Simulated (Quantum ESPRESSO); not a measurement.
# The (110) face of zinc-blende GaP (10-atom slab): surface electronic structure, part 3 of 5

Aim: the bands that angle-resolved photoemission would see on the (110) face of zinc-blende GaP (10-atom slab), and the vacuum level.

Quantum ESPRESSO 7.5; DFT, PBEsol, plane waves, ultrasoft GBRV pseudopotentials, scalar-relativistic.

So far, gap on the k-mesh (eV): step 3 (self-consistent run) 0.895.

## (5) Projected DOS and spectra

projwfc.x splits the states by atom and shell, which the spectra need, since each shell has its own cross section.

File projwfc.in:

```
&projwfc
  prefix = 'pes'
  outdir = './tmp'
  filpdos = 'pes'
  ngauss = 0
  degauss = 0.00882
  DeltaE = 0.05
  Emin = -29.24
  Emax = 12.76
/
```

Command:

```
> OMP_NUM_THREADS=1 mpirun -n 4 projwfc.x -in projwfc.in > projwfc.out
```

The log of the run:

```text
[banner, memory and clock lines left out]
Program PROJWFC v.7.5 starts

          URL

     ./tmp/pes.save/

     IMPORTANT: XC functional enforced from input :
     Exchange-correlation= PBESOL
                           (   1   4  10   8   0   0   0)
     Any further DFT definition will be discarded
     Please, verify this is what you really want

     negative rho (up, down):  6.371E-04 0.000E+00

     Gaussian broadening (read from input): ngauss,degauss=   0    0.008820

     Calling projwave ....
     one sub-group per band group will be used

     linear algebra parallelized on   4 procs

  Problem Sizes
  natomwfc =           80
  nx       =           40
  nbnd     =           74
  nkstot   =           20
  npwx     =         3446
  nkb      =          180

     Atomic states used for projection
     (read from pseudopotential files):

     state #   1: atom   1 (P  ), wfc  1 (l=0 m= 1)
     state #   2: atom   1 (P  ), wfc  2 (l=1 m= 1)
     state #   3: atom   1 (P  ), wfc  2 (l=1 m= 2)
     state #   4: atom   1 (P  ), wfc  2 (l=1 m= 3)
     state #   5: atom   2 (Ga ), wfc  1 (l=1 m= 1)
     state #   6: atom   2 (Ga ), wfc  1 (l=1 m= 2)
     state #   7: atom   2 (Ga ), wfc  1 (l=1 m= 3)
     state #   8: atom   2 (Ga ), wfc  2 (l=2 m= 1)
     state #   9: atom   2 (Ga ), wfc  2 (l=2 m= 2)
     state #  10: atom   2 (Ga ), wfc  2 (l=2 m= 3)
     state #  11: atom   2 (Ga ), wfc  2 (l=2 m= 4)
     state #  12: atom   2 (Ga ), wfc  2 (l=2 m= 5)
     state #  13: atom   2 (Ga ), wfc  3 (l=0 m= 1)
     state #  14: atom   2 (Ga ), wfc  4 (l=1 m= 1)
     state #  15: atom   2 (Ga ), wfc  4 (l=1 m= 2)
     state #  16: atom   2 (Ga ), wfc  4 (l=1 m= 3)
     state #  17: atom   3 (Ga ), wfc  1 (l=1 m= 1)
     state #  18: atom   3 (Ga ), wfc  1 (l=1 m= 2)
     state #  19: atom   3 (Ga ), wfc  1 (l=1 m= 3)
     state #  20: atom   3 (Ga ), wfc  2 (l=2 m= 1)
[...]
state #  29: atom   4 (P  ), wfc  1 (l=0 m= 1)
     state #  30: atom   4 (P  ), wfc  2 (l=1 m= 1)
     state #  31: atom   4 (P  ), wfc  2 (l=1 m= 2)
     state #  32: atom   4 (P  ), wfc  2 (l=1 m= 3)
[...]
state #  45: atom   6 (P  ), wfc  1 (l=0 m= 1)
     state #  46: atom   6 (P  ), wfc  2 (l=1 m= 1)
     state #  47: atom   6 (P  ), wfc  2 (l=1 m= 2)
     state #  48: atom   6 (P  ), wfc  2 (l=1 m= 3)
[...]
state #  61: atom   8 (P  ), wfc  1 (l=0 m= 1)
     state #  62: atom   8 (P  ), wfc  2 (l=1 m= 1)
     state #  63: atom   8 (P  ), wfc  2 (l=1 m= 2)
     state #  64: atom   8 (P  ), wfc  2 (l=1 m= 3)
[...]
state #  69: atom   9 (Ga ), wfc  2 (l=2 m= 2)
     state #  70: atom   9 (Ga ), wfc  2 (l=2 m= 3)
     state #  71: atom   9 (Ga ), wfc  2 (l=2 m= 4)
     state #  72: atom   9 (Ga ), wfc  2 (l=2 m= 5)
     state #  73: atom   9 (Ga ), wfc  3 (l=0 m= 1)
     state #  74: atom   9 (Ga ), wfc  4 (l=1 m= 1)
     state #  75: atom   9 (Ga ), wfc  4 (l=1 m= 2)
     state #  76: atom   9 (Ga ), wfc  4 (l=1 m= 3)
     state #  77: atom  10 (P  ), wfc  1 (l=0 m= 1)
     state #  78: atom  10 (P  ), wfc  2 (l=1 m= 1)
     state #  79: atom  10 (P  ), wfc  2 (l=1 m= 2)
     state #  80: atom  10 (P  ), wfc  2 (l=1 m= 3)

 k =   0.0000000000  0.0000000000  0.0000000000
==== e(   1) =   -93.75303 eV ====
     psi = 0.343*[#   5]+0.343*[#  65]+0.157*[#   7]+0.157*[#  67]
    |psi|^2 = 1.000
==== e(   2) =   -93.75297 eV ====
     psi = 0.343*[#   5]+0.343*[#  65]+0.157*[#   7]+0.157*[#  67]
    |psi|^2 = 1.000
==== e(   3) =   -93.60947 eV ====
     psi = 0.343*[#   7]+0.343*[#  67]+0.157*[#   5]+0.157*[#  65]
    |psi|^2 = 1.000
==== e(   4) =   -93.60941 eV ====
     psi = 0.343*[#   7]+0.343*[#  67]+0.157*[#   5]+0.157*[#  65]
    |psi|^2 = 1.000
==== e(   5) =   -93.58099 eV ====
     psi = 0.500*[#   6]+0.500*[#  66]
    |psi|^2 = 1.000
==== e(   6) =   -93.58098 eV ====
     psi = 0.500*[#   6]+0.500*[#  66]
    |psi|^2 = 1.000
==== e(   7) =   -93.55392 eV ====
     psi = 1.000*[#  33]
    |psi|^2 = 1.000
==== e(   8) =   -93.54120 eV ====
     psi = 1.000*[#  35]
    |psi|^2 = 1.000
==== e(   9) =   -93.53811 eV ====
     psi = 1.000*[#  34]
    |psi|^2 = 1.000
==== e(  10) =   -93.45828 eV ====
     psi = 0.500*[#  18]+0.500*[#  50]
    |psi|^2 = 1.000
==== e(  11) =   -93.45812 eV ====
     psi = 0.500*[#  18]+0.500*[#  50]
    |psi|^2 = 1.000
==== e(  12) =   -93.44802 eV ====
     psi = 0.473*[#  19]+0.473*[#  51]+0.027*[#  17]+0.027*[#  49]
    |psi|^2 = 1.000
==== e(  13) =   -93.44798 eV ====
     psi = 0.474*[#  19]+0.474*[#  51]+0.026*[#  17]+0.026*[#  49]
    |psi|^2 = 1.000
==== e(  14) =   -93.43604 eV ====
     psi = 0.473*[#  17]+0.473*[#  49]+0.027*[#  19]+0.027*[#  51]
    |psi|^2 = 1.000
==== e(  15) =   -93.43585 eV ====
     psi = 0.474*[#  17]+0.474*[#  49]+0.026*[#  19]+0.026*[#  51]
    |psi|^2 = 1.000
==== e(  16) =   -14.34542 eV ====
     psi = 0.354*[#  10]+0.354*[#  70]+0.091*[#   8]+0.091*[#  68]+0.054*[#  38]
          +0.013*[#  11]+0.013*[#  71]+0.004*[#  29]+0.004*[#  61]+0.004*[#   1]
          +0.004*[#  77]+0.003*[#  22]+0.003*[#  54]+0.001*[#  13]+0.001*[#  73]

    |psi|^2 = 1.000
[...]
psi = 0.374*[#  10]+0.374*[#  70]+0.080*[#   8]+0.080*[#  68]+0.025*[#  36]
          +0.016*[#  11]+0.016*[#  71]+0.005*[#  39]+0.004*[#  22]+0.004*[#  54]
          +0.004*[#   1]+0.004*[#  77]+0.004*[#  29]+0.004*[#  61]+0.001*[#  13]
          +0.001*[#  73]
[...]
psi = 0.234*[#  36]+0.220*[#   8]+0.220*[#  68]+0.049*[#  11]+0.049*[#  71]
          +0.045*[#  39]+0.032*[#  20]+0.032*[#  52]+0.032*[#  10]+0.032*[#  70]
          +0.013*[#  23]+0.013*[#  55]+0.006*[#  29]+0.006*[#  61]+0.003*[#  45]
          +0.003*[#   1]+0.003*[#  77]
[...]
psi = 0.238*[#   8]+0.238*[#  68]+0.121*[#  38]+0.084*[#  11]+0.084*[#  71]
          +0.056*[#  10]+0.056*[#  70]+0.027*[#  20]+0.027*[#  52]+0.013*[#  23]
          +0.013*[#  55]+0.007*[#  22]+0.007*[#  54]+0.006*[#  29]+0.006*[#  61]
          +0.003*[#   1]+0.003*[#  77]+0.001*[#  42]
[...]
psi = 0.250*[#  11]+0.250*[#  71]+0.149*[#   8]+0.149*[#  68]+0.083*[#  38]
          +0.028*[#  10]+0.028*[#  70]+0.014*[#  23]+0.014*[#  55]+0.011*[#  20]
          +0.011*[#  52]+0.002*[#  29]+0.002*[#  61]+0.002*[#  22]+0.002*[#  54]

[...]
psi = 0.181*[#  11]+0.181*[#  71]+0.167*[#   8]+0.167*[#  68]+0.063*[#  39]
          +0.052*[#  36]+0.029*[#  10]+0.029*[#  70]+0.024*[#  20]+0.024*[#  52]
          +0.021*[#  23]+0.021*[#  55]+0.015*[#  22]+0.015*[#  54]+0.005*[#  45]
          +0.001*[#  29]+0.001*[#  61]
[...]
+0.002*[#  23]+0.002*[#  55]+0.001*[#  13]+0.001*[#  73]
[...]
+0.003*[#   1]+0.003*[#  77]+0.002*[#  22]+0.002*[#  54]
[...]
+0.003*[#   1]+0.003*[#  77]+0.001*[#  42]
[...]
+0.001*[#  29]+0.001*[#  61]
[...]
+0.002*[#  79]
[...]
+0.001*[#  24]+0.001*[#  56]+0.001*[#   3]+0.001*[#  79]
[...]
+0.005*[#  12]+0.005*[#  72]+0.001*[#  21]+0.001*[#  53]
[...]
+0.001*[#  53]
[...]
+0.004*[#   9]+0.004*[#  69]+0.002*[#  31]+0.002*[#  63]
[...]
+0.001*[#  77]
[...]
+0.001*[#  71]
[...]
+0.006*[#  58]
[...]
+0.008*[#  76]+0.001*[#  38]
[...]
+0.004*[#  73]
[...]
+0.003*[#  61]+0.002*[#  38]
[...]
+0.001*[#  52]
[...]
+0.002*[#  56]+0.002*[#  72]
[...]
+0.004*[#  58]
[...]
+0.001*[#  62]
[...]
k =   0.0000000000  0.2357021875  0.0000000000
[...]
psi = 0.500*[#   6]+0.500*[#  66]
[...]
psi = 0.500*[#   6]+0.500*[#  66]
[...]
psi = 1.000*[#  33]
[...]
psi = 1.000*[#  35]
[...]
psi = 1.000*[#  34]
[...]
psi = 0.500*[#  18]+0.500*[#  50]
[...]
psi = 0.500*[#  18]+0.500*[#  50]
[...]
k =   0.0000000000 -0.3535532813  0.0000000000
[...]
psi = 0.500*[#   6]+0.500*[#  66]
[...]
psi = 0.500*[#   6]+0.500*[#  66]
[...]
psi = 1.000*[#  33]
[...]
psi = 1.000*[#  35]
[...]
psi = 1.000*[#  34]
[...]
psi = 0.500*[#  18]+0.500*[#  50]
[...]
psi = 0.500*[#  18]+0.500*[#  50]
[...]
+0.001*[#  22]+0.001*[#  54]
[...]
+0.003*[#  24]+0.003*[#  56]
[...]
+0.001*[#  24]+0.001*[#  56]
[...]
+0.001*[#  58]+0.001*[#  38]
[...]
+0.001*[#  72]
[...]
+0.001*[#  62]
[...]
+0.008*[#  77]+0.004*[#  30]+0.004*[#  62]
[...]
k =   0.1250000000  0.0000000000  0.0000000000
[...]
psi = 0.500*[#   6]+0.500*[#  66]
[...]
psi = 0.500*[#   6]+0.500*[#  66]
[...]
psi = 1.000*[#  33]
[...]
psi = 1.000*[#  35]
[...]
psi = 1.000*[#  34]
[...]
psi = 0.500*[#  18]+0.500*[#  50]
[...]
psi = 0.500*[#  18]+0.500*[#  50]
[...]
psi = 0.473*[#  19]+0.473*[#  51]+0.026*[#  17]+0.026*[#  49]
[...]
psi = 0.474*[#  19]+0.474*[#  51]+0.026*[#  17]+0.026*[#  49]
[...]
psi = 0.473*[#  17]+0.473*[#  49]+0.026*[#  19]+0.026*[#  51]
[...]
psi = 0.474*[#  17]+0.474*[#  49]+0.026*[#  19]+0.026*[#  51]
[...]
+0.003*[#  22]+0.003*[#  54]
[...]
+0.036*[#  39]+0.029*[#  20]+0
[... cut ...]
[...]
+0.001*[#  79]+0.001*[#  11]+0.001*[#  71]
[...]
+0.001*[#  71]
[...]
+0.003*[#  14]+0.003*[#  74]+0.002*[#  48]+0.001*[#  40]
[...]
+0.002*[#  74]+0.002*[#   3]+0.002*[#  79]
[...]
+0.001*[#  42]
[...]
+0.002*[#  14]+0.002*[#  74]+0.001*[#  15]+0.001*[#  75]
[...]
+0.002*[#  30]+0.002*[#  62]+0.001*[#  37]
[...]
+0.001*[#  21]+0.001*[#  41]+0.001*[#  53]+0.001*[#  78]
[...]
+0.002*[#  38]
[...]
+0.012*[#  62]+0.003*[#  44]
[...]
+0.004*[#  29]+0.004*[#  61]+0.002*[#  13]+0.002*[#  73]
[...]
+0.001*[#  73]
[...]
+0.002*[#  45]+0.001*[#  13]+0.001*[#  41]+0.001*[#  73]
[...]
+0.002*[#  79]+0.001*[#  32]+0.001*[#  64]
[...]
+0.002*[#  16]+0.002*[#  76]+0.001*[#  20]+0.001*[#  52]
[...]
+0.001*[#  59]
[...]
+0.001*[#  78]
[...]
+0.001*[#   4]+0.001*[#  80]
[...]
+0.002*[#  27]+0.002*[#  59]
[...]
+0.002*[#   2]+0.002*[#  77]+0.002*[#  78]
[...]
+0.002*[#   1]+0.002*[#  77]+0.001*[#  29]+0.001*[#  61]
[...]
psi = 0.172*[#  42]+0.102*[#  14]+0.102*[#  74]+0.043*[#  30]+0.043*[#  62]
[...]
+0.002*[#  76]+0.001*[#  32]+0.001*[#  64]
[...]
psi = 0.087*[#  46]+0.062*[#  27]+0.062*[#  59]+0.059*[#  25]+0.059*[#  57]
[...]
+0.006*[#  75]+0.002*[#   4]+0.002*[#  80]
[...]
psi = 0.188*[#  42]+0.057*[#  25]+0.057*[#  57]+0.034*[#  46]+0.032*[#  30]
[...]
psi = 0.187*[#  43]+0.146*[#  28]+0.146*[#  60]+0.121*[#  48]+0.020*[#  31]
[...]
psi = 0.096*[#  41]+0.069*[#  15]+0.069*[#  75]+0.063*[#  30]+0.063*[#  62]
[...]
psi = 0.182*[#  26]+0.182*[#  58]+0.083*[#   4]+0.083*[#  80]+0.053*[#  46]
[...]
+0.002*[#  31]+0.002*[#  63]+0.001*[#  28]+0.001*[#  60]
[...]
psi = 0.093*[#  26]+0.093*[#  58]+0.085*[#  44]+0.059*[#  27]+0.059*[#  59]
[...]
+0.005*[#   2]+0.005*[#  78]+0.005*[#  43]+0.004*[#  30]+0.004*[#  62]
          +0.003*[#  29]+0.003*[#  61]+0.002*[#   1]+0.002*[#  77]+0.001*[#  41]

[...]
psi = 0.040*[#  26]+0.040*[#  58]+0.023*[#  41]+0.021*[#  28]+0.021*[#  60]
          +0.019*[#  45]+0.019*[#   3]+0.019*[#  79]+0.016*[#  16]+0.016*[#  76]
          +0.013*[#  32]+0.013*[#  47]+0.013*[#  64]+0.013*[#  31]+0.013*[#  63]
          +0.008*[#  27]+0.008*[#  59]+0.008*[#  43]+0.008*[#  15]+0.008*[#  75]
          +0.007*[#  13]+0.007*[#  73]+0.007*[#  25]+0.007*[#  57]+0.007*[#  30]
          +0.006*[#  48]+0.007*[#  62]+0.006*[#  14]+0.006*[#  74]+0.003*[#   4]
          +0.003*[#  80]+0.003*[#   1]+0.003*[#  77]+0.001*[#   2]+0.001*[#  78]

[...]
k =  -0.5000000000  0.0000000000  0.0000000000
[...]
psi = 0.343*[#   5]+0.343*[#  65]+0.157*[#   7]+0.157*[#  67]
[...]
psi = 0.343*[#   5]+0.343*[#  65]+0.157*[#   7]+0.157*[#  67]
[...]
psi = 0.343*[#   7]+0.343*[#  67]+0.157*[#   5]+0.157*[#  65]
    |psi|^2 = 1.000
==== e(   4) =   -93.60949 eV ====
     psi = 0.343*[#   7]+0.343*[#  67]+0.157*[#   5]+0.157*[#  65]
    |psi|^2 = 1.000
==== e(   5) =   -93.58083 eV ====
     psi = 0.500*[#   6]+0.500*[#  66]
    |psi|^2 = 1.000
==== e(   6) =   -93.58078 eV ====
     psi = 0.500*[#   6]+0.500*[#  66]
    |psi|^2 = 1.000
==== e(   7) =   -93.55385 eV ====
     psi = 1.000*[#  33]
    |psi|^2 = 1.000
==== e(   8) =   -93.54131 eV ====
     psi = 1.000*[#  35]
    |psi|^2 = 1.000
==== e(   9) =   -93.53792 eV ====
     psi = 1.000*[#  34]
    |psi|^2 = 1.000
==== e(  10) =   -93.45804 eV ====
     psi = 0.500*[#  18]+0.500*[#  50]
    |psi|^2 = 1.000
==== e(  11) =   -93.45799 eV ====
     psi = 0.500*[#  18]+0.500*[#  50]
    |psi|^2 =
```

It took 2.6 s on 4 MPI ranks of Arm Neoverse V2, shared host.

Numbers from this step:

```
zero of energy                                 : valence-band maximum
gap from the DOS mesh                          : 0.895 eV
share of occupied states in no projected shell : 0.0022 of the occupied states in the window
```

The DOS has structure finer than the step of the table below, so its rows give means over 1 eV, whole bins alone (the curve runs from -16.5 to 4.81 eV). Peaks (eV: height): total -14.4: 130; P 3p -6.0: 3.52, -2.8: 4.02, -1.8: 5.25, -0.5: 5.95; Ga 4p -1.8: 2.64, 2.1: 2.96, 4.1: 2.60, 4.5: 4.00; P 3s -14.6: 0.849, -10.1: 3.56, -9.7: 3.67, -9.3: 3.78; Ga 4s -10.1: 1.02, -6.0: 2.92, 3.1: 2.42, 4.0: 1.18.

DOS against E, zero at the valence-band maximum; means over each step; values in states/eV/cell:

```tsv
E (eV)	total	P 3p	Ga 4p	P 3s	Ga 4s	Ga 3d
-15	15.5	0.0405	0.0299	0.161	0.0115	15.2
-14	34.6	0.0913	0.0238	0.101	0.00690	34.3
-13	0	0	0	2.9e-5	2.0e-5	0
-12	0.824	0.0389	0.0764	0.434	0.258	0.0153
-11	2.30	0.144	0.360	1.20	0.533	0.0650
-10	4.87	0.199	1.02	2.81	0.674	0.156
-9	2.00	0.0465	0.513	1.27	0.107	0.0595
-8	0	0	0	0	0	0
-7	0.339	0.156	0.0389	0.0108	0.131	7.9e-4
-6	5.28	2.33	0.545	0.352	2.01	0.0198
-5	2.16	0.926	0.294	0.271	0.648	0.0124
-4	2.24	1.10	0.570	0.223	0.325	0.0111
-3	5.61	3.17	1.89	0.204	0.300	0.0206
-2	6.69	4.13	2.14	0.153	0.199	0.0270
-1	6.10	4.39	1.37	0.190	0.0729	0.0283
0	1.58	1.29	0.207	0.0432	0.0142	0.00935
1	0.533	0.0689	0.353	0.0450	0.0348	0.00121
2	3.94	0.815	1.90	0.239	0.690	0.00789
3	6.51	2.16	1.53	0.471	1.61	0.0117
4	5.54	1.27	2.24	0.370	0.740	0.00548
```

Simulated valence spectra by photon energy, shown to 13 eV, since a deeper line would dwarf them at some energies; the 100 % can be that line's tail at the edge; this run's widths, added to any smearing of the DOS itself: Gaussian 0.2 eV, Lorentzian 0.1 eV plus 0.03 an eV of depth. Table of intensity by binding energy, zero at the valence-band maximum; values in % of the maximum within 13 eV:

```tsv
binding energy (eV)	21.2 eV	40.8 eV	1486.7 eV	5950 eV	9251.7 eV
-1.0	1.19	2.06	1.63	0.755	0.607
-0.5	2.14	3.15	2.16	1.05	0.846
0.0	9.46	11.2	5.60	2.77	2.15
0.5	83.3	98.3	40.5	21.4	16.6
1.0	78.0	85.8	39.3	22.5	17.6
1.5	96.4	96.5	48.9	29.9	24.0
2.0	86.4	81.3	46.3	30.5	25.1
2.5	71.9	62.9	40.4	27.9	23.3
3.0	64.9	61.2	41.5	32.6	28.7
3.5	50.8	49.0	34.9	28.5	25.6
4.0	23.8	30.6	25.7	26.3	25.3
4.5	16.1	24.7	23.0	25.8	25.4
5.0	21.6	34.1	33.1	40.3	40.6
5.5	24.2	36.9	37.7	47.5	48.3
6.0	44.6	67.4	71.0	96.3	99.5
6.5	21.0	32.2	35.4	46.5	48.1
7.0	4.42	9.81	10.9	10.2	10.0
7.5	2.05	7.55	8.50	5.92	5.44
8.0	1.79	8.67	9.78	6.38	5.67
8.5	2.68	13.4	14.8	10.8	9.53
9.0	9.88	41.5	43.1	39.3	35.3
9.5	20.9	81.9	88.2	86.9	79.2
10.0	21.3	84.0	98.5	99.7	92.3
10.5	14.6	61.5	75.7	73.7	68.5
11.0	9.14	51.8	65.1	59.6	55.5
11.5	-	42.9	54.6	41.5	38.1
12.0	-	42.5	53.7	29.8	25.9
12.5	-	50.8	62.3	18.0	12.6
```

Maxima picked by a test of local sharpness, so broad peaks and shoulders can be missing; peaks within 0.45 eV of a curve's cut are left out. Valence peaks, by row:

```tsv
photon energy (eV)	binding energy (eV)	height (% of the maximum within 13 eV)	main shell	its share (%)
21.2	9.766	21.78	Ga 4p	55.86
21.2	5.966	44.81	P 3p	78.52
21.2	5.016	21.64	P 3p	74.06
21.2	2.716	75.41	P 3p	64.82
21.2	1.716	100	P 3p	69.82
21.2	0.5155	84.6	P 3p	85.5
40.8	14.42	1911	Ga 3d	99.56
40.8	9.966	84.15	P 3s	70.77
40.8	9.766	84.32	P 3s	72.63
40.8	5.966	67.62	P 3p	54.72
40.8	5.066	34.32	P 3p	51.03
40.8	2.766	67.69	P 3p	76.8
40.8	1.616	97.84	P 3p	83.64
40.8	0.5655	100	P 3p	86.9
1487	14.42	2303	Ga 3d	99.65
1487	10.02	98.68	P 3s	62.76
1487	6.016	71.27	Ga 4s	56.22
1487	5.116	33.46	Ga 4s	44.56
1487	2.766	44.35	P 3p	39.74
1487	1.716	52.13	P 3p	47.64
1487	0.5655	41.46	P 3p	60.96
5950	14.42	411.9	Ga 3d	97.91
5950	10.02	100	P 3s	68.21
5950	6.016	96.81	Ga 4s	80.18
5950	3.866	27.94	Ga 4s	50.38
5950	3.216	33.07	Ga 4s	38.85
5950	1.766	33.68	Ga 4p	38.44
5950	0.5655	22.31	P 3p	35.03
9252	14.42	201	Ga 3d	96.1
9252	10.07	92.72	P 3s	65.85
9252	6.016	100	Ga 4s	84.64
9252	3.866	26.45	Ga 4s	58.01
9252	3.216	29.48	Ga 4s	47.52
9252	1.766	27.6	Ga 4p	35.9
9252	0.6155	17.41	P 3s	33.33
```

The intensity has structure finer than the step of the table below, so its rows give means over 1 eV, whole bins alone (the curve runs from -16.5 to 1.41 eV). Peaks (eV: height): P K-beta -6.0: 42.8, -1.6: 99.9; P K-beta, E along x -6.0: 49.9, -1.8: 94.7; P K-beta, E along y -6.0: 44.1, -1.0: 101; P K-beta, E along z -1.5: 111; P L2,3 -9.8: 99.9, -5.9: 14.8.

Shapes are the site's partial DOS without matrix elements, which overweights lines from ligand s bands. Table of intensity by emission energy less the core level's binding energy, zero at the valence-band maximum; means over each step; 7 of 10 lines; values in % of the unpolarised maximum:

```tsv
emission energy less the core level's binding energy (eV)	P K-beta	P K-beta, E along x	P K-beta, E along y	P K-beta, E along z	P L2,3	Ga K-beta valence	Ga K-beta valence, E along x
-15	1.46	1.52	1.46	1.39	5.18	4.15	4.55
-14	1.77	1.85	1.78	1.69	5.13	5.62	6.16
-13	1.07	1.10	1.06	1.06	3.44	8.24	9.01
-12	1.93	1.95	1.86	1.97	18.5	15.0	16.3
-11	3.77	3.89	3.70	3.73	48.5	26.9	29.5
-10	4.56	4.81	4.60	4.25	91.9	37.2	41.4
-9	3.28	3.63	3.16	3.05	48.5	31.0	36.0
-8	3.87	4.45	4.07	3.09	4.61	20.3	23.7
-7	14.0	17.2	15.7	9.03	3.11	21.6	24.4
-6	38.7	45.4	39.9	30.7	12.4	30.4	32.4
-5	29.3	32.1	28.5	27.3	11.0	38.6	40.4
-4	36.5	38.6	37.3	33.7	9.18	58.4	61.3
-3	68.3	73.1	63.7	68.2	7.96	87.9	90.6
-2	91.3	90.8	86.2	96.9	6.18	98.1	102
-1	92.7	72.2	98.4	108	7.26	75.7	86.1
0	39.3	25.2	42.1	50.7	2.27	39.1	47.6
```

Shapes are the site's partial DOS without matrix elements, which overweights lines from ligand s bands. Emission peaks, by row:

```tsv
line	energy (eV)	height (%)
P K-beta	-5.966	42.89
P K-beta	-1.566	100
P K-beta, E along x	-6.016	49.97
P K-beta, E along x	-1.766	94.7
P K-beta, E along y	-6.016	44.2
P K-beta, E along y	-1.016	100.8
P K-beta, E along z	-5.866	35.51
P K-beta, E along z	-1.466	110.8
P K-beta, E along z	-0.7155	108.1
P L2,3	-14.52	9.73
P L2,3	-9.816	100
P L2,3	-5.916	14.91
P L2,3	-3.916	9.52
P L2,3	-0.6655	8.347
Ga K-beta valence	-9.816	38.5
Ga K-beta valence	-2.116	100
Ga K-beta valence, E along x	-9.716	43.15
Ga K-beta valence, E along x	-2.016	103.5
Ga K-beta valence, E along y	-9.916	38.33
Ga K-beta valence, E along y	-2.216	101.3
Ga K-beta valence, E along z	-9.816	34.16
Ga K-beta valence, E along z	-2.116	95.48
Ga L3-N1	-10.32	40.35
Ga L3-N1	-6.016	100
```

(Part 3 of 5 ends here.)

[Logs are printed without paths, hosts, clocks, repeated set-up lines and the standing remarks that a program may print on its own settings, such as how far it seeks lower states.]

[Hosts, paths, dates, database ids (printed as entryN), source tags and the programs' standing remarks are cut or masked in the printed files.]

[Maps of the electrostatic potential energy from the unnamed code leave out the sawtooth potential of an applied field or a dipole correction, so their vacuum need not be flat; work functions include it.]
